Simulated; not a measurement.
# WS2 monolayer (1T) under uniaxial strain along a, the zigzag direction, with the width clamped

Aim: how do the optical modes of WS2 monolayer (1T) shift and split under this strain?

Calculated with an electronic-structure code; DFT PBEsol, scalar-relativistic, plane waves, PAW; PAW set soft_1.

## 1. Set-up

The cell holds 3 atoms: 1 W and 2 S. Cell: a = 3.170 Å, b = 3.170 Å, c = 29.504 Å, α = 90.0°, β = 90.0°, γ = 120.0°. Vacuum lies along c. The height across the vacuum is the one that the program set for its solve, not the one typed.

## 2. A rough relaxation first

A rough relaxation comes first, because large forces or stress need no tight tolerances yet. The program lengthens the typed cell of 20.0 Å along the normal to 29.5 Å, as its cut-off of the electrostatics needs, and moves no atom.

The input, input.yaml:

```yaml
crystal:
  lattice:
    - [3.17, 0.0, 0.0]
    - [-1.585, 2.7453, 0.0]
    - [0.0, 0.0, 20.0]
  atoms:
    - { symbol: W, position: [0.0, 0.0, 0.5] }
    - { symbol: S, position: [0.333333, 0.666667, 0.5713] }
    - { symbol: S, position: [0.666667, 0.333333, 0.4287] }
  periodic: [true, true, false]
kpoints:
  mp_grid: { grid: [9, 9, 1] }
hamiltonian:
  xc: pbesol
  pseudopotentials: { kind: paw, paw: { folder: soft_1 }, xc_functional: pbe }
scf:
  occupations: { method: gaussian, width: 0.1 }
output:
  forces: true
  stress: true
  eigenvalues: true
relax:
  adjacent_minimum: "off"
  f_tol: 0.05
  max_steps: 80
  cell: { stress_2d_tol: 0.02 }
```

The run is started by

```sh
dft run input.yaml --threads 4 --pin off --max-ram 16384MiB --backend cpu --events-out ev --progress --plain --runs-dir out
```

Numbers of over 12 decimals in the logs are rounded to 6 here.

Output:

```text
[...]
F+E_penalty+E_count = -12029.16153148 eV   max|allowed force component| = 2.243e-3 eV/Å   (the final SCF, on the basis selected at the relaxed cell)
  cell:  # Å, volume = 252.9721 Å³
    - [3.146520, 0.0, 0]
    - [-1.573260, 2.724967, 0]
    - [0, 0, 29.504]
  atoms:
    - { symbol: W, position: [0, 0, 0.338937] }
    - { symbol: S, position: [0.333333, 0.666667, 0.392775] }
    - { symbol: S, position: [0.666667, 0.333333, 0.285099] }
[key lines of the parts left out:]
SCF converged after 6 iterations
Free energy (F): -12029.161531 eV
Fermi energy:    -4.985531 eV
P = ½ c Tr σ = 0.0013 N/m
```

Wall time 6.9 s (4 threads of Arm Neoverse V1, shared host); peak memory 0.53 GiB.

Relaxation path:

```
step  energy less that of the first step (eV)  largest force component (eV/Å)  volume (Å³)
   1                                   0.0000                          2.8510       256.76
   2                                  -0.4032                          0.4223       254.18
   3                                  -0.4143                          0.0569       253.66
   4                                  -0.4146                          0.0021       252.97
  5*                                  -0.4144                          0.0022       252.97
```

Relaxation steps marked * repeat the geometry before them on a plane-wave basis chosen anew for their cell, so energy and pressure can jump there.

Forces are held to the 12 operations that the run works with; a distortion that breaks them can't arise in this run.

```
cell as run  before  after  change
      a (Å)   3.170  3.147  -0.7 %
      b (Å)   3.170  3.147  -0.7 %
```

The atoms that moved most (Å, along periodic axes as changes of fractional coordinates times the final cell, across vacuum about the mean position):

```
atom     dx     dy      dz  length
  S3  0.000  0.000  -0.162   0.162
  S2  0.000  0.000   0.162   0.162
```

The relaxed structure:

```cif
data_structure
_symmetry_space_group_name_H-M 'P 1'
_symmetry_Int_Tables_number 1
_cell_length_a 3.1465
_cell_length_b 3.1465
_cell_length_c 29.5040
_cell_angle_alpha 90.000
_cell_angle_beta 90.000
_cell_angle_gamma 120.000
_cell_volume 252.97
loop_
_atom_site_label
_atom_site_type_symbol
_atom_site_fract_x
_atom_site_fract_y
_atom_site_fract_z
_atom_site_occupancy
W1 W 0.00000 0.00000 0.33894 1
S2 S 0.33333 0.66667 0.39277 1
S3 S 0.66667 0.33333 0.28510 1
```

This step gave:

* gap on the k-mesh: 0 eV
* area per atom: 2.858 Å²

The relaxation ends with a largest force component of 0.0022 eV/Å.

## 3. Bringing the structure to rest

The cell and atoms are relaxed, since residual forces and stress would shift the frequencies.

input.yaml, the sections that differ from step 2:

```yaml
crystal:
  lattice:
    - [3.1465204505, 0.0, 0.0]
    - [-1.5732602253, 2.7249666437, 0.0]
    - [0.0, 0.0, 29.504]
  atoms:
    - { symbol: W, position: [0.0, 0.0, 0.3389370933] }
    - { symbol: S, position: [0.3333333333, 0.6666666667, 0.3927749123] }
    - { symbol: S, position: [0.6666666667, 0.3333333333, 0.2850992742] }
  periodic: [true, true, false]
kpoints:
  mp_grid: { grid: [15, 15, 1] }
relax:
  adjacent_minimum: "off"
  f_tol: 0.005
  max_steps: 80
  cell: { stress_2d_tol: 0.02 }
# hamiltonian, scf, output: as in step 2
```

Output:

```text
[...]
Crystal: 3 atoms, lattice volume = 252.972 Å³
Basis set: ecut = 420 eV, 4923 PW (Γ), exchange–correlation on 48×48×400 points (8 copies of the dense FFT grid, shifted against one another)
Bands: 17, of which v1, the nominal top of the filled ones, is band 13 counted from 1 (12 counted from 0)
Symmetry: 12 space group operations
[...]
k-points: 27 of 225
[...]
--- Relaxed structure (3 steps of the walk, 3 accepted, 1 SCFs on fresh bases) ---
[...]
cell:  # Å, volume = 252.8709 Å³
    - [3.145891, 2.8861842973741454e-11, 0]
    - [-1.572945, 2.724421, 0]
    - [0, 0, 29.504]
  atoms:
    - { symbol: W, position: [0, 0, 0.338937] }
    - { symbol: S, position: [0.333333, 0.666667, 0.392828] }
    - { symbol: S, position: [0.666667, 0.333333, 0.285046] }
[key lines of the parts left out:]
SCF converged after 8 iterations
Free energy (F): -12029.159897 eV
Fermi energy:    -4.872670 eV
P = ½ c Tr σ = -0.0041 N/m
```

Elapsed: 9.7 s, on 4 threads; peak memory 0.58 GiB.

Little changed from the start: no atom moved by 0.005 Å and no cell edge by 0.1 %.

Numbers from this step:

* area per atom: 2.857 Å²

## 4. Tight relaxation

Phonons need small forces and stress, so the relaxation is finished with tight tolerances on 15×15×1 k points.

The input, input.yaml:

```yaml
crystal:
  lattice:
    - [3.1458908986, 0.0, 0.0]
    - [-1.5729454493, 2.7244214357, 0.0]
    - [0.0, 0.0, 29.504]
  atoms:
    - { symbol: W, position: [0.0, 0.0, 0.3389370933] }
    - { symbol: S, position: [0.3333333333, 0.6666666667, 0.3928278806] }
    - { symbol: S, position: [0.6666666667, 0.3333333333, 0.2850463059] }
  periodic: [true, true, false]
kpoints:
  mp_grid: { grid: [15, 15, 1] }
hamiltonian:
  xc: pbesol
  pseudopotentials: { kind: paw, paw: { folder: soft_1 }, xc_functional: pbe }
scf:
  occupations: { method: methfessel_paxton, width: 0.2 }
output:
  forces: true
  stress: true
  eigenvalues: true
  write_density: true
  write_potential: true
  elf: true
  volumetric_format: npy
relax:
  adjacent_minimum: "off"
  f_tol: 0.001
  max_steps: 60
  cell: { stress_2d_tol: 0.002 }
```

Output:

```text
[...]
Crystal: 3 atoms, lattice volume = 252.871 Å³
Basis set: ecut = 420 eV, 4923 PW (Γ), exchange–correlation on 48×48×400 points (8 copies of the dense FFT grid, shifted against one another)
Bands: 17, of which v1, the nominal top of the filled ones, is band 13 counted from 1 (12 counted from 0)
Symmetry: 12 space group operations
[...]
k-points: 27 of 225
[...]
k-point 26: bands = [... 9 lower, -9.1359, -9.1359, -9.0833, -4.2941, -4.2941, -3.8375, -1.1468, -1.1468]
--- Relaxed structure (3 steps of the walk, 3 accepted, 1 SCFs on fresh bases) ---
[...]
cell:  # Å, volume = 252.6218 Å³
    - [3.144341, 0.0, 0]
    - [-1.572171, 2.723079, 0]
    - [0, 0, 29.504]
  atoms:
    - { symbol: W, position: [0, 0, 0.338937] }
    - { symbol: S, position: [0.333333, 0.666667, 0.392865] }
    - { symbol: S, position: [0.666667, 0.333333, 0.285009] }
[key lines of the parts left out:]
SCF converged after 9 iterations
Free energy (F): -12029.156638 eV
Fermi energy:    -4.869871 eV
P = ½ c Tr σ = 0.0001 N/m
```

Wall time 11 s (4 threads); peak memory 0.59 GiB; 42 s of CPU time.

Little changed from the start: no atom moved by 0.005 Å and no cell edge by 0.1 %.

This step gave:

```yaml
area_per_atom: 2.854 Å²
```

Valence density in the ac plane at fractional y = 0.000, with atoms of W within 0.2 Å of it. It is the smooth field of the valence electrons, not physical close to the nuclei.

Ten steps, logarithmic in the rise over the least value, from '0' (0.0 e/Å³) to '9' (4.3 e/Å³), each cell a mean:
```
0000000000000000
0000000000000000
0000000000000000
0000000000000000
0000000000000000
0000000000000000
0000000000000000
0000000000000000
0000000000000000
0000000000000000
0000000000000000
0000000000000000
0000000000000000
0011122222221110
3344445555544443
9998754444457899
8876555555555678
2223344444443322
0000000000000000
0000000000000000
0000000000000000
0000000000000000
0000000000000000
0000000000000000
```
Columns run along a (3.1 Å), rows up along c (29.5 Å). Atoms in or near the plane, at fractional coordinates: W at (0.00, 0.34).

ELF in the ac plane at fractional y = 0.000, with atoms of W within 0.2 Å of it. It is the smooth field of the valence electrons, not physical close to the nuclei.

Ten even steps from '0' (0.00) to '9' (0.77), each cell a mean:
```
0000000000000000
0000000000000000
0000000000000000
0000000000000000
0000000000000000
0000000000000000
0000000000000000
0000000000000000
0000000000000000
0000000000000000
0000000000000000
0000000000000000
0000000000000000
0001245676542100
2224689999986422
4577533555335775
5555456777654555
0113579999975311
0000012333210000
0000000000000000
0000000000000000
0000000000000000
0000000000000000
0000000000000000
```
Columns run along a (3.1 Å), rows up along c (29.5 Å). Atoms in or near the plane, at fractional coordinates: W at (0.00, 0.34).

Electrostatic potential energy in the ac plane at fractional y = 0.000, with atoms of W within 0.2 Å of it. With pseudopotentials it is smooth inside the atoms' cores, unlike the true potential.

Ten even steps from '0' (-23 eV) to '9' (0 eV), each cell a mean:
```
9999999999999999
9999999999999999
9999999999999999
9999999999999999
9999999999999999
9999999999999999
9999999999999999
9999999999999999
9999999999999999
9999999999999999
9999999999999999
9999999999999999
9999999999999999
9999999999999999
7777776555677777
0000125777521000
2223456666654322
9999887666788999
9999999999999999
9999999999999999
9999999999999999
9999999999999999
9999999999999999
9999999999999999
```
Columns run along a (3.1 Å; values clipped at the 3rd and 97th percentile), rows up along c (29.5 Å). Atoms in or near the plane, at fractional coordinates: W at (0.00, 0.34).

The largest force component left is 0.071 meV/Å, within the tolerances set.

## 5. Modes at rest

The force constants come from the linear response of the density to a displacement.

The modes at rest are the reference of the series.

input.yaml, the sections that differ from step 4:

```yaml
crystal:
  lattice:
    - [3.144341319, 0.0, 0.0]
    - [-1.5721706595, 2.7230794605, 0.0]
    - [0.0, 0.0, 29.504]
  atoms:
    - { symbol: W, position: [0.0, 0.0, 0.3389370933] }
    - { symbol: S, position: [0.3333333333, 0.6666666667, 0.3928648572] }
    - { symbol: S, position: [0.6666666667, 0.3333333333, 0.2850093294] }
  periodic: [true, true, false]
output:
  eigenvalues: true
phonons:
  method: dfpt
# kpoints, hamiltonian, scf: as in step 4
# relax: removed
```

Output:

```text
Warning: crystal.symmetry: narrowed to the stabiliser of the run's FFT grids — unitary ops 12 → 6. A phonons.method: dfpt run fills in the rows of the dynamical matrix that it does not solve by its symmetry operations, which is exact only for operations that map its FFT grids onto themselves: filled in by any other, the frequencies could depend on the order in which like atoms are typed, or, by more than the grids' own error, on where the crystal sits among the grids' points. Excluded: 6 operations. The run can therefore solve more perturbations, solve them on more k-points, or both, and cost more. [rest of the remark cut]
[...]
Crystal: 3 atoms, lattice volume = 252.622 Å³
Basis set: ecut = 420 eV, 4923 PW (Γ), exchange–correlation on 48×48×400 points (8 copies of the dense FFT grid, shifted against one another)
Bands: 17, of which v1, the nominal top of the filled ones, is band 13 counted from 1 (12 counted from 0)
Symmetry: 12 space group operations
k-points: 64 of 225 (irreducible under 2 space group operations, time reversal used)
[...]
SCF iter   1: F=—  HF=-12029.578995 eV  |F-HF|=—  |Δ(HF+E_count)|=         —  Δρ=2.03e-2  dr2=1.23e0  ethr=3.10e-3  ⟨swp⟩=16.3  Hψ=11996  notcnv=0
[...]
SCF iter  11: F=-12029.156638 eV  HF=-12029.156638 eV  |F-HF|=3.09e-11  |Δ(HF+E_count)|=  2.35e-10  S|Δr|=    0.00e0  Δρ=9.72e-9  dr2=4.55e-13  ethr=1.00e-12  ⟨swp⟩=16.3  Hψ=10105  notcnv=0
SCF 1 converged in 11 iterations: F = -12029.156638 eV  dr2 = 4.55e-13
[...]
DFPT response loops at Γ: preconditioner auto → none (partly filled bands, converged f_vac=0.761); β = 0.50; Broyden in place of MSR1
SCF converged after 11 iterations
[...]
Free energy (F): -12029.156638 eV
[...]
Internal energy: -12029.154765 eV  (E = F + TS)
E sigma→0 (E₀):  -12029.156170 eV
Entropy (-TS):   -0.001873 eV (-0.624 meV/atom)
Fermi energy:    -4.869870 eV
[...]
--- Band table (eV; the first three rows and the last of 64) ---
  k-point 0: bands = [... 9 lower, -8.2947, -6.0076, -5.6839, -5.6839, -5.2388, -5.2388, -1.3869, -1.3869]
  k-point 1: bands = [... 9 lower, -7.9964, -6.3946, -6.1030, -5.9388, -4.9511, -4.8287, -1.6505, -1.4198]
  k-point 2: bands = [... 9 lower, -7.8023, -7.3262, -6.6036, -6.0301, -4.7011, -4.3532, -2.0911, -1.4610]
  k-point 63: bands = [... 9 lower, -9.5641, -9.2192, -8.1073, -5.2498, -4.6139, -2.5295, -2.4292, -0.2510]
--- Phonons (Γ-DFPT): 6 representative perturbations + reference, on 64 of 225 k-points (Σ response iterations 32) ---
  ASR residual: 1.748e-5 → 0.000e0 eV/Å²; symmetrization residual: 1.587e-5 eV/Å²
  The last average, over the group as it would stand without the narrowing to the FFT grids, took up to 1.458e-6 eV/Å² of the zone centre's force constants
  ASR residual per site (eV/Å²): 1.75e-5 1.55e-5 1.43e-5
  Γ frequencies (cm⁻¹): 0.00 0.00 0.00 218.98 218.98 272.87 272.87 368.42 386.47
  non-analytic LO–TO correction: not included (Born effective charges unavailable; polar crystals: no LO–TO splitting at Γ)
```

Elapsed: 62 s, on 4 threads; peak memory 1.2 GiB.

Reading the cycles: dr2 is the Hartree energy of the density residual (eV), the measure of convergence; HF is the Harris–Foulkes estimate of the energy, which meets the free energy F at convergence.

Numbers from this step:

```
sum-rule residual before enforcement                    : 1.75e-5 eV/Å²
point group                                             : -3m
highest optical mode at the zone centre (no LO-TO term) : 386.5 cm⁻¹
lowest optical zone-centre mode                         : 219.0 cm⁻¹
```

Patterns of degenerate modes are one choice out of their space. Modes at Γ, with each element's share of the kinetic energy:

```
mode  frequency (cm⁻¹)  symmetry  W %  S %
   1               0.0  acoustic   74   26
   2               0.0  acoustic   74   26
   3               0.0  acoustic   74   26
   4             219.0        Eu   26   74
   5             219.0        Eu   26   74
   6             272.9        Eg    0  100
   7             272.9        Eg    0  100
   8             368.4       A1g    0  100
   9             386.5       A2u   26   74
```

Displacements in mode 5 (219.0 cm⁻¹), the largest set to 1:
```
W1   0.01 -0.35  0.00
S2  -0.04  1.00  0.00
S3  -0.04  1.00  0.00
```

Displacements in mode 6 (272.9 cm⁻¹), the largest set to 1:
```
W1   0.00  0.00  0.00
S2   0.00  1.00  0.00
S3   0.00 -1.00  0.00
```

Before it was imposed, the acoustic sum rule was missed by 1.7e-5 eV/Å². Small misses are needed for a sound result but don't prove that mesh and cutoff are converged. The lowest optical mode is real, 219 cm⁻¹.

## 6. Relaxation of a member: uniaxial strain of +5 % along a, the zigzag direction, with the width clamped

The cell takes a uniaxial strain of +5 % along a, the zigzag direction, with the width clamped. The cell is held, and the atoms relax in it.

input.yaml, the sections that differ from step 5:

```yaml
crystal:
  lattice:
    - [3.301558385, 0.0, 0.0]
    - [-1.6507791925, 2.7230794605, 0.0]
    - [0.0, 0.0, 29.504]
  atoms:
    - { symbol: W, position: [0.0, 0.0, 0.3389370933] }
    - { symbol: S, position: [0.3381159644, 0.6762319287, 0.3916432623] }
    - { symbol: S, position: [0.6618840356, 0.3237680713, 0.2862309243] }
  periodic: [true, true, false]
output:
  forces: true
  stress: true
  eigenvalues: true
relax:
  adjacent_minimum: "off"
  f_tol: 0.001
  max_steps: 60
# kpoints, hamiltonian, scf: as in step 5
# phonons: removed
```

Output:

```text
[...]
--- Relaxed structure (5 steps of the walk, 5 accepted, 0 SCFs on fresh bases) ---
  F+E_penalty+E_count = -12029.09351579 eV   max|allowed force component| = 3.125e-4 eV/Å
  cell:  # Å, volume = 265.2529 Å³
    - [3.301558385, 0.0, 0.0]
    - [-1.6507791925, 2.7230794605, 0.0]
    - [0.0, 0.0, 29.504]
  atoms:
    - { symbol: W, position: [0.0, 0.0, 0.3389370933] }
    - { symbol: S, position: [0.339191, 0.678383, 0.391350] }
    - { symbol: S, position: [0.660809, 0.321617, 0.286524] }
[key lines of the parts left out:]
SCF converged after 4 iterations
Free energy (F): -12029.093516 eV
Fermi energy:    -4.901410 eV
P = ½ c Tr σ = -2.0915 N/m
```

Wall time 22 s (4 threads); peak memory 0.69 GiB; 82 s of CPU time.

Step by step:

```
step  energy less that of the first step (eV)  largest force component (eV/Å)
   1                                   0.0000                          0.1354
   2                                  -0.0013                          0.0532
   3                                  -0.0015                          0.0022
   4                                  -0.0015                          0.0023
   5                                  -0.0015                          0.0003
```

The run keeps the 4 symmetry operations that it works with, so distortions that break them were not tested.

The atoms that moved most (Å):

```
atom     dx      dy      dz  length
  S2  0.000   0.006  -0.009   0.010
  S3  0.000  -0.006   0.009   0.010
```

The relaxed structure:

```
W S
1.0
     3.30156    0.00000    0.00000
    -1.65078    2.72308    0.00000
     0.00000    0.00000   29.50400
W S
1 2
Cartesian
  0.0000 0.0000 10.0000
  0.0000 1.8473 11.5464
  1.6508 0.8758 8.4536
```

This step gave:

```
area per atom : 2.997 Å²
```

The largest force component left is 0.31 meV/Å.

(Part 1 of 2 ends here.)

[Logs are printed without paths, hosts, clocks, repeated set-up lines and the standing remarks that a program may print on its own settings, such as how far it seeks lower states.]

[Hosts, paths, dates, database ids (printed as entryN), source tags and the programs' standing remarks are cut or masked in the printed files.]
